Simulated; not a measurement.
# A ladder of settings on glassy nearly rigid 75SiO2-25ZnO (mol %) at 1800 K (143 atoms), part 2 of 3

Aim: see how far forces, energy, pressure and gap of glassy nearly rigid 75SiO2-25ZnO (mol %) at 1800 K (143 atoms) move when the settings change, and what each change costs.

Kohn-Sham DFT, PBE, PAW (set soft_2), plane waves.

The cell: 39 Si, 13 Zn and 91 O. The starting topology of bonds comes from the classical model. Only the Γ point is sampled, in a cell whose shortest periodic width is 13 Å.

So far. Step 5 (Functional r2SCAN (500 eV)): Forces differ from the reference by 152 meV/Å r.m.s., 5.6 % of their size; the pressure by -4.6 GPa and the gap by +0.45 eV. It took 72 s and 11 cycles; the reference's time can't be set against it, since the two runs asked for unlike analyses. Step 6 (Functional LDA): Forces differ from the reference by 195 meV/Å r.m.s., 7.2 % of their size; the pressure by -6.7 GPa and the gap by -0.11 eV.

### 7. Functional PBEsol

PBEsol restores the gradient expansion of exchange for slowly varying densities and usually gives shorter bonds in solids than PBE.

This step: Kohn-Sham DFT, PBEsol, PAW (set soft_2), plane waves.

input.yaml reads:

```yaml
crystal:
  lattice:
    - [12.7717, 0.0, 0.0]
    - [0.0, 12.7717, 0.0]
    - [0.0, 0.0, 12.7717]
  atoms:
    [... the 143 atom lines of step 2 ...]
kpoints:
  mp_grid: { grid: [1, 1, 1] }
hamiltonian:
  xc: pbesol
scf:
  occupations: { method: fermi_dirac, width: 0.05 }
output:
  forces: true
  stress: true
  populations: true
  dos:
    method: { smearing: { sigma: 0.08 } }
    de: 0.1
    projected: { site_lists: { O: [O], Si: [Si], Zn: [Zn] } }
  eigenvalues: true
```

Run with:

```sh
> dft run input.yaml --threads 4 --pin off --max-ram 8192MiB --backend cpu --events-out ev --progress --plain --runs-dir out
```

Numbers of over 12 decimals in the logs are rounded to 6 here.

The program printed:

```text
[...]
Crystal: 143 atoms, lattice volume = 2083.273 Å³
Basis set: ecut = 420 eV, 40651 PW (Γ), exchange–correlation on 180×180×180 points (8 copies of the dense FFT grid, shifted against one another)
Bands: 572, of which v1, the nominal top of the filled ones, is band 429 counted from 1 (428 counted from 0)
Symmetry: 1 space group operations
[...]
k-points: 1
[...]
SCF iter   1: F=—  HF=-118003.211475 eV  |F-HF|=—  |Δ(HF+E_count)|=         —  Δρ=1.20e-2  dr2=2.57e0  ethr=1.77e-3  ⟨swp⟩=5.0  Hψ=2473  notcnv=0  defer=126
[...]
SCF iter  10: F=—  HF=-118002.506146 eV  |F-HF|=—  |Δ(HF+E_count)|=   1.66e-6  Δρ=4.11e-6  dr2=3.47e-7  ethr=1.68e-10  ⟨swp⟩=2.0  Hψ=785  notcnv=0  defer=134
SCF iter  11: F=-118002.506146 eV  HF=-118002.506146 eV  |F-HF|=6.35e-8  |Δ(HF+E_count)|=   2.61e-7  Δρ=2.06e-6  dr2=9.26e-8  ethr=1.17e-11  ⟨swp⟩=16.0  Hψ=3577  notcnv=0
SCF 1 converged in 11 iterations: F = -118002.506146 eV  dr2 = 9.26e-8
[...]
SCF converged after 11 iterations
Free energy (F): -118002.506146 eV
[...]
Internal energy: -118002.506137 eV  (E = F + TS)
E sigma→0 (E₀):  -118002.506141 eV
Entropy (-TS):   -0.000009 eV (-0.000 meV/atom)
Fermi energy:    4.141695 eV
[...]
Σ components = -118002.506146   (vs F -118002.506146, Δ=0.00e0)
--- Forces (eV/Å), atoms counted from 1 ---
  atom   1  Si    -0.88249170     1.62306333     2.79703604
  atom   2  Si     1.29486108     0.21833829    -9.12362150
  atom   3  Si    -8.13440775    -4.62562649     1.21607170
  atom   4  Si    -1.58655588     1.21341755    -5.15499887
[...]
atom 143  O      1.49822528    -0.02846316     1.57131193
  max |Σ_I F_I| component: 1.76e-4 eV/Å
--- Stress (GPa, compression-positive) ---
       -1.565962      -2.021518      -0.518721
       -2.021519      -0.553997       2.058073
       -0.518722       2.058073       2.756433
  P = ⅓ Tr σ = 0.2122 GPa (2.122 kbar)
--- Band table (eV) ---
[...]
--- Löwdin populations: 143 sites ---
  site symbol       q [e]
     0     Si      2.2678
     1     Si      2.3112
     2     Si      2.2700
[...]
142      O      6.7889
  spilling = 0.012408 (of n_electrons = 858.000000)
```

Wall time 33 s (4 threads of Intel Xeon Platinum 8488C (Sapphire Rapids), shared host); peak memory 3.3 GiB; 2.1 min of CPU time.

Forces differ from the reference by 73 meV/Å r.m.s., 2.7 % of their size; the pressure by -2.8 GPa and the gap by -0.025 eV.

### 8. Another try, on a changed input

The input is spoilt on purpose; the run shows how that looks.

This step: Kohn-Sham DFT, PBE, PAW (set soft_2), plane waves.

input.yaml, the sections that differ from step 7:

```yaml
hamiltonian:
  xc: pbe
scf:
  occupations: { method: fermi_dirac, width: 0.05 }
  mixing: { algorithm: anderson, beta: 1.0, ndim: 1, preconditioner: none }
  max_iter: 80
output:
  forces: true
# crystal, kpoints: as in step 7
```

The program printed:

```text
Engine: dft, x86_64-unknown-linux-gnu
Pseudopotentials: kind: paw
Pseudopotential: Si, paw, valence charge 4, recommended cutoff 420 eV (normal), Si.paw
Pseudopotential: Zn, paw, valence charge 12, recommended cutoff 420 eV (normal), Zn.paw
Pseudopotential: O, paw, valence charge 6, recommended cutoff 420 eV (normal), O.paw
[... 5 lines on functional and potentials left out ...]
Crystal: 143 atoms, lattice volume = 2083.273 Å³
Basis set: ecut = 420 eV, 40651 PW (Γ), exchange–correlation on 180×180×180 points (8 copies of the dense FFT grid, shifted against one another)
Bands: 572, of which v1, the nominal top of the filled ones, is band 429 counted from 1 (428 counted from 0)
Symmetry: 1 space group operations
Space group: P1 (ITA 1), of the structure as read, at distance tolerance 1.3e-4 Å
k-points: 1
[... 7 lines on functional and potentials left out ...]
Initial density: superposition of atomic densities (neutral atoms: chi_scale 0, normalization atom), corrected by the library's trained network
Initial wavefunctions: pseudopotential atomic-orbital guess
Functional: x = pbe(κ = 0.804, μ = 0.219515), c = pbe(β = 0.066725)
SCF iter   1: F=—  HF=-119656.808964 eV  |F-HF|=—  |Δ(HF+E_count)|=         —  Δρ=3.37e-3  dr2=4.89e-1  ethr=1.77e-3  ⟨swp⟩=5.0  Hψ=2456  notcnv=0  defer=126
SCF iter   2: F=—  HF=-119657.259145 eV  |F-HF|=—  |Δ(HF+E_count)|=   4.50e-1  Δρ=7.76e-3  dr2=2.01e0  ethr=5.70e-5  ⟨swp⟩=3.0  Hψ=1095  notcnv=0  defer=138
SCF iter   3: F=—  HF=-119659.929576 eV  |F-HF|=—  |Δ(HF+E_count)|=    2.67e0  Δρ=2.13e-2  dr2=1.21e1  ethr=5.70e-5  ⟨swp⟩=3.0  Hψ=1399  notcnv=0  defer=134
SCF iter   4: F=—  HF=-119692.022875 eV  |F-HF|=—  |Δ(HF+E_count)|=    3.21e1  Δρ=9.33e-2  dr2=3.84e2  ethr=5.70e-5  ⟨swp⟩=5.0  Hψ=1988  notcnv=0  defer=137
SCF iter   5: F=—  HF=-122707.250552 eV  |F-HF|=—  |Δ(HF+E_count)|=    3.02e3  Δρ=7.66e-1  dr2=5.72e4  ethr=5.70e-5  ⟨swp⟩=38.0  Hψ=14329  notcnv=0  defer=136
SCF iter   6: F=—  HF=-407982.799947 eV  |F-HF|=—  |Δ(HF+E_count)|=    2.85e5  Δρ=2.71e0  dr2=1.27e6  ethr=5.70e-5  ⟨swp⟩=46.0  Hψ=34173  notcnv=204  defer=130
SCF iter   7: F=—  HF=-1538148.093990 eV  |F-HF|=—  |Δ(HF+E_count)|=    1.13e6  Δρ=3.12e0  dr2=2.04e6  ethr=5.70e-5  ⟨swp⟩=46.0  Hψ=37581  notcnv=417  defer=141
```

Run time: 2 min. Hardware: 4 threads; peak memory 3.3 GiB.

Residual by cycle:

cycle, log10 residual and a bar from the least value:
```
        1       -0.3 
        2        0.3 ###
        3        1.1 ######
        4        2.6 #############
        5        4.8 #######################
        6        6.1 #############################
        7        6.3 ##############################
```

The run was cut off at its time limit.

After 7 cycles the residual stands at 2.0e6.

The change made on purpose: scf.mixing.algorithm = "anderson", scf.mixing.beta = 1.0, scf.mixing.ndim = 1 and scf.mixing.preconditioner = "none".

### 9. Other settings

PBEsol restores the gradient expansion of exchange for slowly varying densities and usually gives shorter bonds in solids than PBE. Changed here: basis.xc_grid = 1, hamiltonian.dispersion = "d3bj" and hamiltonian.xc = "pbesol".

This step: Kohn-Sham DFT, PBEsol+D3(BJ), PAW (set soft_2), plane waves.

input.yaml, the sections that differ from step 8:

```yaml
hamiltonian:
  xc: pbesol
  dispersion: d3bj
scf:
  occupations: { method: fermi_dirac, width: 0.05 }
output:
  forces: true
  stress: true
  populations: true
  dos:
    method: { smearing: { sigma: 0.15 } }
    de: 0.1
    projected: { site_lists: { O: [O], Si: [Si], Zn: [Zn] } }
  eigenvalues: true
basis:
  xc_grid: 1
# crystal, kpoints: as in step 8
```

The program printed:

```text
[...]
Crystal: 143 atoms, lattice volume = 2083.273 Å³
Basis set: ecut = 420 eV, 40651 PW (Γ)
Bands: 572, of which v1, the nominal top of the filled ones, is band 429 counted from 1 (428 counted from 0)
Symmetry: 1 space group operations
[...]
k-points: 1
[...]
SCF iter   1: F=—  HF=-118018.280890 eV  |F-HF|=—  |Δ(HF+E_count)|=         —  Δρ=1.20e-2  dr2=2.57e0  ethr=1.77e-3  ⟨swp⟩=5.0  Hψ=2473  notcnv=0  defer=126
[...]
SCF iter  10: F=—  HF=-118017.575520 eV  |F-HF|=—  |Δ(HF+E_count)|=   1.54e-6  Δρ=4.06e-6  dr2=3.39e-7  ethr=1.65e-10  ⟨swp⟩=2.0  Hψ=785  notcnv=0  defer=134
SCF iter  11: F=-118017.575520 eV  HF=-118017.575520 eV  |F-HF|=5.57e-8  |Δ(HF+E_count)|=   2.37e-7  Δρ=2.03e-6  dr2=9.03e-8  ethr=1.17e-11  ⟨swp⟩=15.0  Hψ=3508  notcnv=0
SCF 1 converged in 11 iterations: F = -118017.575520 eV  dr2 = 9.03e-8
[...]
SCF converged after 11 iterations
Free energy (F): -118017.575520 eV
[...]
Internal energy: -118017.575510 eV  (E = F + TS)
E sigma→0 (E₀):  -118017.575515 eV
Entropy (-TS):   -0.000009 eV (-0.000 meV/atom)
Fermi energy:    4.141707 eV
[...]
Σ components = -118017.575520   (vs F -118017.575520, Δ=0.00e0)
--- Forces (eV/Å), atoms counted from 1 ---
  atom   1  Si    -0.87938056     1.62212604     2.79535489
  atom   2  Si     1.28903264     0.22189435    -9.11678482
  atom   3  Si    -8.12022852    -4.62229693     1.22090457
  atom   4  Si    -1.58046693     1.21277801    -5.15272549
[...]
atom 143  O      1.49824571    -0.02888624     1.56831905
  max |Σ_I F_I| component: 1.11e-2 eV/Å
--- Stress (GPa, compression-positive) ---
       -2.751459      -2.023209      -0.525814
       -2.023209      -1.740101       2.061164
       -0.525814       2.061163       1.571022
  P = ⅓ Tr σ = -0.9735 GPa (-9.735 kbar)
--- Band table (eV) ---
[...]
--- Löwdin populations: 143 sites ---
  site symbol       q [e]
     0     Si      2.2678
     1     Si      2.3112
     2     Si      2.2700
[...]
142      O      6.7889
  spilling = 0.012408 (of n_electrons = 858.000000)
```

Wall time 34 s (4 threads); peak memory 3.2 GiB; 2.1 min of CPU time.

Forces differ from the reference by 73 meV/Å r.m.s., 2.7 % of their size; the pressure by -4.0 GPa and the gap by -0.025 eV.

Runs without a result: functional HSE06 (refused); functional HSE06 (refused).

### 10. What each setting buys

Differences are against the plane-wave reference (Kohn-Sham DFT, PBE, PAW (set soft_2), plane waves), whose r.m.s. force component is 2.69 eV/Å. Times are for 4 threads of Intel Xeon Platinum 8488C (Sapphire Rapids), shared host. The reference's time includes grids, which some other runs skip.

| run | Δ force, r.m.s. (meV/Å) | share of r.m.s. force (%) | Δ pressure (GPa) | Δ gap (eV) | cycles | time | host memory (GiB) |
| --- | --- | --- | --- | --- | --- | --- | --- |
| reference | - | - | - | - | 11 | 36 s | 3.3 |
| functional r2SCAN (500 eV) | 152 | 5.64 | -4.61 | 0.447 | 11 | 72 s | 6.3 |
| functional LDA | 195 | 7.24 | -6.68 | -0.106 | 12 | 34 s | 3.1 |
| functional PBEsol | 72.9 | 2.71 | -2.79 | -0.0252 | 11 | 33 s | 3.3 |
| basis.xc_grid = 1, hamiltonian.dispersion = "d3bj" and hamiltonian.xc = "pbesol" | 73.1 | 2.72 | -3.98 | -0.0252 | 11 | 34 s | 3.2 |

### 11. What the reference run shows

With the settings judged, the reference run is read for its physics.

Neighbours are counted within 2.16 Å (O-Si), 2.50 Å (O-Zn).

Length of the force by element and coordination:

| element | coordination | atoms | mean length of the force (eV/Å) | spread | least | most |
| --- | --- | --- | --- | --- | --- | --- |
| O | all | 91 | 3.54 | 2.33 | 0.590 | 11.4 |
| O | 2 | 72 | 3.63 | 2.36 | 0.590 | 11.4 |
| O | 3 | 19 | 3.21 | 2.18 | 0.652 | 8.88 |
| Si | all | 39 | 5.63 | 2.21 | 1.46 | 11.4 |
| Zn | all | 13 | 1.68 | 0.811 | 0.771 | 3.36 |
| Zn | 3 | 7 | 1.78 | 0.975 | 0.783 | 3.36 |
| Zn | 4 | 6 | 1.57 | 0.540 | 0.771 | 2.26 |

Löwdin charges by element and coordination (they lack the spilled electrons, 0.073 e an atom on average):

| element | coordination | atoms | mean charge (e) | spread | least | most |
| --- | --- | --- | --- | --- | --- | --- |
| O | all | 91 | -0.842 | 0.0785 | -0.998 | -0.748 |
| O | 2 | 72 | -0.828 | 0.0721 | -0.997 | -0.748 |
| O | 3 | 19 | -0.897 | 0.0781 | -0.998 | -0.810 |
| Si | all | 39 | 1.74 | 0.0447 | 1.63 | 1.83 |
| Zn | all | 13 | 1.48 | 0.0142 | 1.46 | 1.51 |
| Zn | 3 | 7 | 1.48 | 0.0159 | 1.46 | 1.51 |
| Zn | 4 | 6 | 1.48 | 0.0116 | 1.46 | 1.49 |

States in the cell by windows of 1 eV, zero at the Fermi level; the larger projections on atomic orbitals stand beside the total:

| from (eV) | to (eV) | total | O p | Zn d | Si p |
| --- | --- | --- | --- | --- | --- |
| -10 | -9 | 24.7 | 16.8 | 1.1 | 2.5 |
| -9 | -8 | 45.7 | 28.7 | 8.1 | 5.4 |
| -8 | -7 | 97.7 | 34.5 | 53.8 | 6.7 |
| -7 | -6 | 92.4 | 37.3 | 45.5 | 5.5 |
| -6 | -5 | 83.3 | 60.7 | 11.3 | 5.1 |
| -5 | -4 | 92.9 | 79.4 | 4.5 | 3.9 |
| -4 | -3 | 90.0 | 81.1 | 2.7 | 2.6 |
| -3 | -2 | 71.9 | 66.7 | 1.3 | 1.7 |
| -2 | -1 | 39.4 | 37.2 | 0.5 | 0.7 |
| -1 | 0 | 5.8 | 5.5 | 0.1 | 0.1 |
| 0 | 1 | 2.0 | 0.3 | 0.0 | 0.0 |
| 1 | 2 | 6.8 | 1.2 | 0.1 | 0.4 |
| 2 | 3 | 14.5 | 2.4 | 0.1 | 1.2 |
| 3 | 4 | 20.4 | 3.0 | 0.0 | 4.6 |
| 4 | 5 | 30.1 | 3.4 | 0.0 | 8.3 |

The curve was stored every 0.10 eV, coarse against its broadening of 0.08 eV, so these counts are rough.

Between -23 and -10 eV lie 214 more states.

The levels nearest the highest filled one (over half full), pooled over k-points and spins:

| level less the highest filled one (eV) | occupation |
| --- | --- |
| -0.557 | 2 |
| -0.550 | 2 |
| -0.422 | 2 |
| -0.335 | 2 |
| -0.273 | 2 |
| 0 | 2 |
| 1.28 | 0 |
| 1.94 | 0 |
| 2.27 | 0 |
| 2.44 | 0 |
| 2.65 | 0 |
| 2.72 | 0 |

Electrostatic potential energy in the ac plane at fractional y = 0.104, with atoms of Si and Zn and O within 0.2 Å of it. With pseudopotentials it is smooth inside the atoms' cores, unlike the true potential.

Ten even steps from '0' (-44 eV) to '9' (10 eV), each cell a mean:
```
999999999997789999999996456201489999
999999999999999999999999998766799999
999999999999999999999999999999999999
999999852379999999889999999999999999
999999820169999984127999999999999999
999999975689999984016999999998888999
999999988999999998789999999988778999
999998755689999999999999999998889999
999997411268999999999999999999965699
678887411257458999999999999999720266
026788765685226999999877999999964441
016899999987546889987445799999999740
468999999986100465563001589999999875
348999999985100330033001589999999986
016999999998645752367653237999999983
358999999999988999999984126888999875
037999999999999999999998778777656620
027999999999999999999999988775101410
467899999999999999999999998888535753
875799999999988899999999999999999998
998877899998754677789999999999999999
999877899987400130048888999999999999
999999999997510242258886568767899999
999999999998766788999982014311589999
```
Columns run along a (12.8 Å; values clipped at the 3rd and 97th percentile), rows up along c (12.8 Å). Atoms in or near the plane, at fractional coordinates: Si at (0.61, 0.46), Si at (0.99, 0.27), Si at (0.37, 0.45), Zn at (0.22, 0.62), O at (0.23, 0.81), O at (0.51, 0.78), O at (0.01, 0.39), O at (0.49, 0.42), O at (0.87, 0.26), O at (0.50, 0.08), O at (0.89, 0.59), O at (0.68, 0.01).

Valence density in the ac plane at fractional y = 0.104, with atoms of Si and Zn and O within 0.2 Å of it. It is the smooth field of the valence electrons, not physical close to the nuclei.

Values in units of 1e0 e/Å³, 13 rows by 16 columns, each cell a mean:
```
0.0 0.1 0.3 0.1 0.3 0.9 0.2 0.0 0.0 0.1 1.0 1.0 0.3 0.3 0.1 0.0
0.0 0.0 0.2 0.9 0.6 0.1 0.0 0.1 0.2 0.0 0.0 0.1 0.4 0.3 0.0 0.0
0.0 0.0 0.3 3.8 2.6 0.1 0.1 1.2 3.7 0.4 0.0 0.0 0.1 0.1 0.0 0.0
0.0 0.0 0.1 0.4 0.3 0.0 0.0 0.5 1.3 0.2 0.0 0.0 0.1 0.2 0.1 0.0
0.1 0.1 0.4 9.6 1.6 0.3 0.2 0.0 0.0 0.0 0.1 0.0 0.0 0.5 1.7 0.4
0.3 0.7 0.5 4.4 1.1 3.0 1.5 0.1 0.0 0.3 0.6 0.1 0.0 0.8 3.5 0.9
0.4 0.3 0.1 0.1 0.2 0.8 0.6 0.7 0.7 0.3 0.4 0.1 0.0 0.1 0.2 0.3
3.5 0.4 0.0 0.0 0.1 0.3 0.4 3.5 3.4 0.4 1.2 1.0 0.1 0.0 0.1 1.1
1.9 0.3 0.0 0.0 0.1 0.2 0.1 0.3 0.3 0.2 2.0 2.2 0.3 0.4 0.4 0.8
0.4 0.3 0.1 0.0 0.0 0.0 0.0 0.0 0.0 0.0 0.1 0.2 0.3 3.4 3.2 0.3
1.0 1.2 0.2 0.0 0.1 0.2 0.1 0.1 0.1 0.0 0.1 0.1 0.1 0.5 0.5 0.2
0.2 0.3 0.3 0.1 0.1 0.4 0.3 2.6 2.8 0.2 0.2 0.2 0.1 0.1 0.0 0.0
0.0 0.1 0.1 0.1 0.2 0.5 0.3 1.2 1.2 0.3 2.9 2.6 0.3 0.3 0.1 0.0
```
Columns run along a (12.8 Å), rows up along c (12.8 Å). Atoms in or near the plane, at fractional coordinates: Si at (0.61, 0.46), Si at (0.99, 0.27), Si at (0.37, 0.45), Zn at (0.22, 0.62), O at (0.23, 0.81), O at (0.51, 0.78), O at (0.01, 0.39), O at (0.49, 0.42), O at (0.87, 0.26), O at (0.50, 0.08), O at (0.89, 0.59), O at (0.68, 0.01).

Mean Löwdin charges: O -0.84, Si +1.74, Zn +1.48 e (they miss 1.2 % of the electrons, so they add up to more than the cell's charge).

[end of part 2 of 3]

[Logs are printed without paths, hosts, clocks, repeated set-up lines and the standing remarks that a program may print on its own settings, such as how far it seeks lower states.]

[Hosts, paths, dates, database ids (printed as entryN), source tags and the programs' standing remarks are cut or masked in the printed files.]
